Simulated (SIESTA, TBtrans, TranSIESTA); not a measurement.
# 2 layers of CaO(001) between Ta(100) leads: electron transport, part 3 of 3

Aim: the current through 2 layers of CaO(001) between Ta(100) leads as the bias grows, with the potential solved under bias. The current runs along the third cell vector; the first and last atoms are layers of the leads.

SIESTA 5.4.2, TranSIESTA 5.4.2 and TBtrans 5.4.2; PBEsol, numerical atomic orbitals (DZP), PseudoDojo norm-conserving files converted to PSML; Green functions with half-infinite leads (the session's first sound run).

So far. Step 2 (One principal layer of the lead): SIESTA lists orbital radii in bohr. The longest on the lead's atoms, 6.74 bohr, is 3.56 Å, so two such orbitals overlap up to 7.13 Å; the nearest atoms of layers two apart are 8.63 Å apart. The projectors of the pseudopotentials let the Hamiltonian reach a little farther than the overlap. Step 3 (The junction at zero bias): The open region is not held to a fixed charge; it ends 0.0028 electron over neutrality, which is small.

## 4. T(E) at 0 V

This step: PBEsol, numerical atomic orbitals (DZP), PseudoDojo norm-conserving files converted to PSML; open system by non-equilibrium Green functions (TBtrans 5.4.2).

T(E) comes from the Green function of the saved Hamiltonian with both leads attached, energy by energy.

Contents of TBT.fdf:

```
TS.Voltage 0 eV
%block TBT.k
  16 0 0 0.0
  0 16 0 0.0
  0 0 1 0.0
%endblock TBT.k
%block TBT.Contour.line
  from -1.02 eV to 1.02 eV
  delta 0.04 eV
  method mid-rule
%endblock TBT.Contour.line
TBT.T.Bulk true
TBT.DOS.Gf true
TBT.T.Eig 0
TBT.Elecs.Eta 0.0001 eV
%include DEV.fdf
```

The run is started by

```console
$ OMP_NUM_THREADS=1 mpirun -n 4 tbtrans TBT.fdf > main.tbt0.out
```

What it wrote:

```text
[set-up: chosen lines alone; mixer, timer, moment and ruler lines and repeats of a warning are left out throughout]
                           *  WELCOME TO TBtrans  *
reinit: Reading from file TBT.fdf
reinit: System Label: DEV
tbt: Number of transport k-points = 130
tbt: Electronic temperature (reference)             =  300.0000 K
tbt: No applied bias
tbt:           >> Electrodes <<
tbt: >> Left
tbt:   Chemical shift                               =    0.000000 eV
tbt:   Electronic temperature                       =  300.000000 K
tbt:   Electrode self-energy imaginary Eta          =  0.1000E-03 eV
tbt: >> Right
tbt:   Chemical shift                               =    0.000000 eV
tbt:   Electronic temperature                       =  300.000000 K
tbt:   Electrode self-energy imaginary Eta          =  0.1000E-03 eV
ts:              >> TBtrans contour <<
 Left principal cell is perfect!
 Right principal cell is perfect!
Region (8): [A]-device
  [ 5 -- 12 ]
  [ 1 -- 4 ]
  [ 13 -- 16 ]
  [ 8 -- 12 ]
Region (3): [TRI] device region
tbt: [memory] sum of electrode and sparse: 9.549 MB
tbt: Estimated file size of DEV.TBT.nc: 6.964 MB
[...]
Currents (ensure entire Fermi function window):
Left -> Right, V [V] / I [A]:  0.00000     V /  0.00000     A
Left -> Right, V [V] / P [W]:  0.00000     V /  0.00000     W
```

It took 87 s on 4 MPI ranks of Intel Xeon Platinum 8259CL at 2.50GHz (Skylake/Cascade Lake), shared host; peak memory 0.22 GiB.

This step gave:

```yaml
transmission_at_the_fermi_level: 0.05060
open_channels_of_the_lead: 2.619
conductance: 0.06079 G₀
conductance_per_area: 4.27e13 S/m²
```

One spin. Table of transmission by energy, zero at the Fermi level:

| energy (eV) | transmission |
| --- | --- |
| -1.000 | 0.0173 |
| -0.960 | 0.0140 |
| -0.880 | 0.0135 |
| -0.840 | 0.0130 |
| -0.800 | 0.0134 |
| -0.720 | 0.0144 |
| -0.680 | 0.0146 |
| -0.640 | 0.0144 |
| -0.560 | 0.0175 |
| -0.520 | 0.0233 |
| -0.440 | 0.0257 |
| -0.400 | 0.0229 |
| -0.360 | 0.0217 |
| -0.280 | 0.0224 |
| -0.240 | 0.0216 |
| -0.200 | 0.0215 |
| -0.120 | 0.0228 |
| -0.080 | 0.0236 |
| -0.040 | 0.0314 |
| 0.000 | 0.0506 |
| 0.040 | 0.108 |
| 0.080 | 0.111 |
| 0.120 | 0.102 |
| 0.200 | 0.117 |
| 0.240 | 0.145 |
| 0.280 | 0.169 |
| 0.360 | 0.0681 |
| 0.400 | 0.0689 |
| 0.440 | 0.0685 |
| 0.520 | 0.0655 |
| 0.560 | 0.0310 |
| 0.600 | 0.0682 |
| 0.640 | 0.0569 |
| 0.680 | 0.0364 |
| 0.720 | 0.0284 |
| 0.800 | 0.0179 |
| 0.840 | 0.0255 |
| 0.880 | 0.0538 |
| 0.960 | 0.0567 |
| 1.000 | 0.0575 |

At the mean Fermi level; k in fractions of b1, b2. Transmission by k, the first 40 of 130 rows:

| k1 | k2 | weight | t |
| --- | --- | --- | --- |
| -0.4375 | 0 | 0.007812 | 1.96e-4 |
| -0.375 | 0 | 0.007812 | 0.01566 |
| -0.3125 | 0 | 0.007812 | 0.07109 |
| -0.25 | 0 | 0.007812 | 0.039 |
| -0.1875 | 0 | 0.007812 | 0.002157 |
| -0.125 | 0 | 0.007812 | 0.01066 |
| -0.0625 | 0 | 0.007812 | 4.47e-7 |
| 0 | 0 | 0.003906 | 7.55e-8 |
| 0.5 | 0 | 0.003906 | 3.46e-4 |
| -0.4375 | 0.0625 | 0.007812 | 0.004141 |
| -0.375 | 0.0625 | 0.007812 | 0.02086 |
| -0.3125 | 0.0625 | 0.007812 | 0.0413 |
| -0.25 | 0.0625 | 0.007812 | 0.02328 |
| -0.1875 | 0.0625 | 0.007812 | 0.002686 |
| -0.125 | 0.0625 | 0.007812 | 0.01197 |
| -0.0625 | 0.0625 | 0.007812 | 1.31e-5 |
| 0 | 0.0625 | 0.007812 | 4.47e-7 |
| 0.0625 | 0.0625 | 0.007812 | 1.31e-5 |
| 0.125 | 0.0625 | 0.007812 | 0.01197 |
| 0.1875 | 0.0625 | 0.007812 | 0.002686 |
| 0.25 | 0.0625 | 0.007812 | 0.02328 |
| 0.3125 | 0.0625 | 0.007812 | 0.0413 |
| 0.375 | 0.0625 | 0.007812 | 0.02086 |
| 0.4375 | 0.0625 | 0.007812 | 0.004141 |
| 0.5 | 0.0625 | 0.007812 | 0.003921 |
| -0.4375 | 0.125 | 0.007812 | 0.01424 |
| -0.375 | 0.125 | 0.007812 | 0.01334 |
| -0.3125 | 0.125 | 0.007812 | 0.02932 |
| -0.25 | 0.125 | 0.007812 | 0.0078 |
| -0.1875 | 0.125 | 0.007812 | 0.0129 |
| -0.125 | 0.125 | 0.007812 | 0.04899 |
| -0.0625 | 0.125 | 0.007812 | 0.01197 |
| 0 | 0.125 | 0.007812 | 0.01066 |
| 0.0625 | 0.125 | 0.007812 | 0.01197 |
| 0.125 | 0.125 | 0.007812 | 0.04899 |
| 0.1875 | 0.125 | 0.007812 | 0.0129 |
| 0.25 | 0.125 | 0.007812 | 0.0078 |
| 0.3125 | 0.125 | 0.007812 | 0.02932 |
| 0.375 | 0.125 | 0.007812 | 0.01334 |
| 0.4375 | 0.125 | 0.007812 | 0.01424 |

Mulliken DOS an atom, one spin over height of the atomic layer and energy from the Fermi level.

Ten even steps from '_' (0.02 states/eV) to '@' (1.32 states/eV), each cell a mean:
```
__::____::__
..--____--..
..--____--..
..--____--..
::##____##::
--%%____%%--
--##____##--
--%%____%%--
--@@____@@--
::%%____%%::
--@@____@@--
--**____**--
--==____==--
====____====
==++____++==
====____====
--==____==--
----____----
----____----
----____----
----____----
====____====
```
Columns: height of the atomic layer (Å) from 7.47 to 17.6 (not evenly spaced); rows upwards: energy from the Fermi level (eV) from -1 to 1.

One spin. Open channels of the lead against energy, zero at the Fermi level:

energy (eV), open channels of the lead and a bar from the least value:
```
   -1.000       2.18 #################
   -0.920       2.12 ################
   -0.880       2.10 ################
   -0.800       2.18 #################
   -0.720       2.15 #################
   -0.640       2.24 ##################
   -0.600       2.21 ##################
   -0.520       2.45 #####################
   -0.440       2.63 #######################
   -0.360       2.85 ##########################
   -0.320       3.13 ##############################
   -0.240       3.01 ############################
   -0.160       2.81 ##########################
   -0.120       2.76 #########################
   -0.040       2.57 ######################
    0.000       2.62 #######################
    0.040       2.59 #######################
    0.120       2.32 ###################
    0.160       2.17 #################
    0.240       2.00 ###############
    0.320       1.95 ##############
    0.360       1.95 ##############
    0.440       1.78 ############
    0.520       1.62 ##########
    0.600       1.42 #######
    0.640       1.31 ######
    0.720       1.07 ##
    0.800       0.96 #
    0.880       0.99 #
    0.920       0.99 #
    1.000       0.90
```

One spin; device region. Density of states, device against energy, zero at the Fermi level; read off at these points:

energy (eV), density of states, device (states/eV) and a bar from the least value:
```
   -1.000       2.67 ################
   -0.960       2.24 ############
   -0.880       2.16 ###########
   -0.840       2.19 ###########
   -0.800       2.11 ###########
   -0.720       2.08 ##########
   -0.680       2.13 ###########
   -0.640       2.02 ##########
   -0.560       1.96 #########
   -0.520       2.45 ##############
   -0.440       2.62 ###############
   -0.400       2.74 ################
   -0.360       2.54 ##############
   -0.280       2.67 ################
   -0.240       2.50 ##############
   -0.200       2.45 ##############
   -0.120       2.31 ############
   -0.080       2.29 ############
   -0.040       3.01 ###################
    0.000       2.97 ###################
    0.040       4.16 #############################
    0.080       3.54 ########################
    0.120       3.39 ######################
    0.200       4.11 #############################
    0.240       3.19 ####################
    0.280       4.18 ##############################
    0.360       2.80 #################
    0.400       2.88 ##################
    0.440       3.03 ###################
    0.520       3.36 ######################
    0.560       2.27 ############
    0.600       4.23 ##############################
    0.640       1.64 ######
    0.680       1.44 #####
    0.720       1.34 ####
    0.800       1.27 ###
    0.840       1.47 #####
    0.880       1.24 ###
    0.960       0.98 
    1.000       0.95
```

The conductance is 0.0608 G0. That is a thermal mean; T at the Fermi level itself gives 0.0506 G0. By hand: With G0 = 2e²/h = 77.48 µS, G = 0.0608 × 77.48 µS = 4.71 µS, a resistance of 212 kΩ a cell. Per area that is a resistance of 0.0234 Ω µm².

## 5. Self-consistent junction under bias

This step: PBEsol, numerical atomic orbitals (DZP), PseudoDojo norm-conserving files converted to PSML; open system by non-equilibrium Green functions (TranSIESTA 5.4.2).

The lower lead's level is set to +0.1 eV and the upper one's to -0.1 eV. The run starts from the density of the voltage before, since a large jump in bias often fails to converge.

Contents of DEV.fdf:

```
SystemLabel DEV
NumberOfAtoms 16
NumberOfSpecies 3
%block ChemicalSpeciesLabel
  1 73 Ta
  2 8 O
  3 20 Ca
%endblock ChemicalSpeciesLabel
LatticeConstant 1.0 Ang
%block LatticeVectors
  3.320000 0.000000 0.000000
  0.000000 3.320000 0.000000
  0.000000 0.000000 25.100000
%endblock LatticeVectors
AtomicCoordinatesFormat Ang
%block AtomicCoordinatesAndAtomicSpecies
  0.000000 0.000000 0.830000 1
  1.660000 1.660000 2.490000 1
  0.000000 0.000000 4.150000 1
  1.660000 1.660000 5.810000 1
  0.000000 0.000000 7.470000 1
  1.660000 1.660000 9.130000 1
  1.660000 1.660000 11.330000 2
  0.000000 0.000000 11.330000 3
  0.000000 0.000000 13.770000 2
  1.660000 1.660000 13.770000 3
  0.000000 0.000000 15.970000 1
  1.660000 1.660000 17.630000 1
  0.000000 0.000000 19.290000 1
  1.660000 1.660000 20.950000 1
  0.000000 0.000000 22.610000 1
  1.660000 1.660000 24.270000 1
%endblock AtomicCoordinatesAndAtomicSpecies
XC.Functional GGA
XC.Authors PBEsol
PAO.BasisSize DZP
PAO.EnergyShift 0.01 Ry
PAO.SplitNorm 0.15
Mesh.Cutoff 300 Ry
ElectronicTemperature 300 K
Spin non-polarized
MaxSCFIterations 120
SCF.MustConverge true
SCF.DM.Tolerance 0.002
SCF.H.Tolerance 0.03 eV
TS.SCF.DM.Tolerance 0.0001
TS.SCF.H.Tolerance 3.675e-04 Ry
SCF.Mixer.Method Pulay
SCF.Mixer.Weight 0.05
SCF.Mixer.History 4
WriteMullikenPop 1
%block kgrid.MonkhorstPack
  8 0 0 0.0
  0 8 0 0.0
  0 0 2 0.0
%endblock kgrid.MonkhorstPack
%block TS.Elecs
  Left
  Right
%endblock TS.Elecs
%block TS.Elec.Left
  HS ELEC.TSHS
  DM-init bulk
  chemical-potential Left
  semi-inf-direction -A3
  electrode-position 1
  bulk true
  Eta 0.0001 eV
  Out-of-core true
  tbt.Out-of-core false
%endblock TS.Elec.Left
%block TS.Elec.Right
  HS ELEC.TSHS
  DM-init bulk
  chemical-potential Right
  semi-inf-direction +A3
  electrode-position end -1
  bulk true
  Eta 0.0001 eV
  Out-of-core true
  tbt.Out-of-core false
%endblock TS.Elec.Right
%block TS.ChemPots
  Left
  Right
%endblock TS.ChemPots
%block TS.ChemPot.Left
  mu V/2
  contour.eq
    begin
      C-Left
      T-Left
    end
%endblock TS.ChemPot.Left
%block TS.Contour.C-Left
  part circle
  from -90.0 eV + V/2 to -10 kT + V/2
  points 40
  method g-legendre
%endblock TS.Contour.C-Left
%block TS.Contour.T-Left
  part tail
  from prev to inf
  points 10
  method g-fermi
%endblock TS.Contour.T-Left
%block TS.ChemPot.Right
  mu -V/2
  contour.eq
    begin
      C-Right
      T-Right
    end
%endblock TS.ChemPot.Right
%block TS.Contour.C-Right
  part circle
  from -90.0 eV - V/2 to -10 kT - V/2
  points 40
  method g-legendre
%endblock TS.Contour.C-Right
%block TS.Contour.T-Right
  part tail
  from prev to inf
  points 10
  method g-fermi
%endblock TS.Contour.T-Right
TS.Elecs.Neglect.Principal true
TS.Contours.Eq.Pole 2.5 eV
%block TS.Contours.nEq
  neq
%endblock TS.Contours.nEq
%block TS.Contour.nEq.neq
  part line
  from -|V|/2 - 5 kT to |V|/2 + 5 kT
  delta 0.02 eV
  method mid-rule
%endblock TS.Contour.nEq.neq
Diag.ParallelOverK true
SaveElectrostaticPotential true
DM.UseSaveDM true
SolutionMethod transiesta
TS.Voltage 0.2 eV
TS.SCF.dQ.Converge false
TS.Contours.nEq.Eta 0.005 eV
```

The run is started by

```console
$ OMP_NUM_THREADS=1 mpirun -n 4 siesta DEV.fdf > main.scf0.2.out
```

What it wrote:

```text
[set-up: chosen lines alone; mixer, timer, moment and ruler lines and repeats of a warning are left out throughout]
                           *  WELCOME TO SIESTA  *
reinit: Reading from file DEV.fdf
reinit: System Label: DEV
Semicore shell(s) with  8 electrons included in the valence for Ta
Semicore shell(s) with  8 electrons included in the valence for Ca
# WARNING: This information might be incomplete!
siesta: System type = bulk
initatomlists: Number of atoms, orbitals, and projectors:     16   272   446
redata: Spin configuration                          = none
redata: Mesh Cutoff                                 =   300.0000 Ry
redata: Max. number of SCF Iter                     =      120
Total number of electrons:   188.000000
siesta: k-grid: Number of k-points = 77
Electrode: Left has very few k-points in the semi-infinite direction, at least 20 is recommended.
ts: Voltage                                         =    0.2000 Volts
ts: Electronic temperature                          =  300.000000 K
ts: Solution method                                 =    BTD
ts:           >> Electrodes <<
ts: >> Left
ts:   Semi-infinite direction for electrode         = negative wrt. E3
ts:   Chemical shift                                =    0.100000 eV
ts:   Electronic temperature                        =  300.000000 K
ts:   Bulk H, S in electrode region                 =    T
ts: >> Right
ts:   Semi-infinite direction for electrode         = positive wrt. E3
ts:   Chemical shift                                =   -0.100000 eV
ts:   Electronic temperature                        =  300.000000 K
ts:   Bulk H, S in electrode region                 =    T
ts:            >> Residual contour <<
ts:    Number of poles                              =   16
ts:    Number of poles                              =   16
ts:          >> Equilibrium contour <<
ts:         >> non-Equilibrium contour <<
 Left principal cell is perfect!
 Right principal cell is perfect!
Attempting to read DM, EDM from TSDE file... Succeeded...
                     *  WELCOME TO TRANSIESTA  *
InitMesh: MESH = 36 x 36 x 270 = 349920
InitMesh: Mesh cutoff (required, used) =   300.000   319.803 Ry
[...]
transiesta: Charge distribution, target =    188.00000
Total charge                  [Q]  :    188.00280
Device                        [D]  :     82.01586
Left                          [E1] :    50.00764
Left                 / device [C1] :     1.98964
Right                         [E2] :    50.00764
Right                / device [C2] :     1.98966
Other                         [O]  :      1.99236
Excess charge                [dQ]  :  2.79737E-03
ts-q:         D        E1        C1        E2        C2         dQ
ts-q:    82.105    50.008     2.119    50.008     1.623 -0.144E+00
[...]
iscf     Eharris(eV)        E_KS(eV)     FreeEng(eV)     dDmax    Ef(eV) dHmax(eV)
ts-scf:    1   -28871.088274   -28903.159958   -28903.159958  0.161970 -3.753012 25.631214
ts-q:   226.265    50.008  -283.413    50.008     1.934 -0.141E+03
ts-scf:    2  1010907.545152   280036.239408   280036.239408219.699302 -3.753012**********
[... further lines left out ...]
ts-scf:  118    67169.840041    73380.407792    73380.407792  3.894696 -3.753012**********
ts-q:   164.444    50.008  -141.171    50.008   -21.047 -0.838E+02
ts-scf:  119   -14449.842375    30496.719873    30496.719873 36.174755 -3.753012**********
ts-q:   193.619    50.008  -205.278    50.008   -24.446 -0.122E+03
ts-scf:  120   254030.932918   119967.295725   119967.295725238.284288 -3.753012**********
SCF_NOT_CONV: SCF did not converge in maximum number of steps (required).
[...]
Stopping Program from Node:    3
```

Wall time 27 min (4 MPI ranks); peak memory 1 GiB.

The run stopped without converging, so none of its numbers is a property of the system.

Under bias the cycle did not settle; smaller steps in voltage or gentler mixing are the usual cure. The sweep ends here.

## 6. Outcome

```json
{"conductance, first run": "0.0608 G₀"}
```

**Reading.** The zero-bias conductance is 0.0608 G0; for this first case no current-voltage curve was obtained, because fewer than two biased runs ended. The junction passes 2.3 % of what the lead's channels allow. The geometry stands as built, unrelaxed; at zero bias the first case bears forces up to 2.5 eV/Å on atoms away from the electrode layers. The transverse mesh and the energy step were not refined, so the conductance is not shown to be converged. TranSIESTA warns that the electrodes have fewer than the 20 k-points along the current that it recommends. The barrier is strained to the lead's lattice, with one termination and registry; semilocal functionals give it too small a gap. Spin-orbit coupling is left out. Of the session's 12 records, 8 are not shown: repeated electrode runs and relaxations, cycles of the same form as earlier ones, some side tests of settings, or summaries that rest on unsound runs.

[Logs are printed without paths, hosts, clocks, repeated set-up lines and the standing remarks that a program may print on its own settings, such as how far it seeks lower states.]

[Hosts, paths, dates, database ids (printed as entryN), source tags and the programs' standing remarks are cut or masked in the printed files.]

[The hand estimate by Mott's formula is printed only where it lies within 25 % of the full integral.]
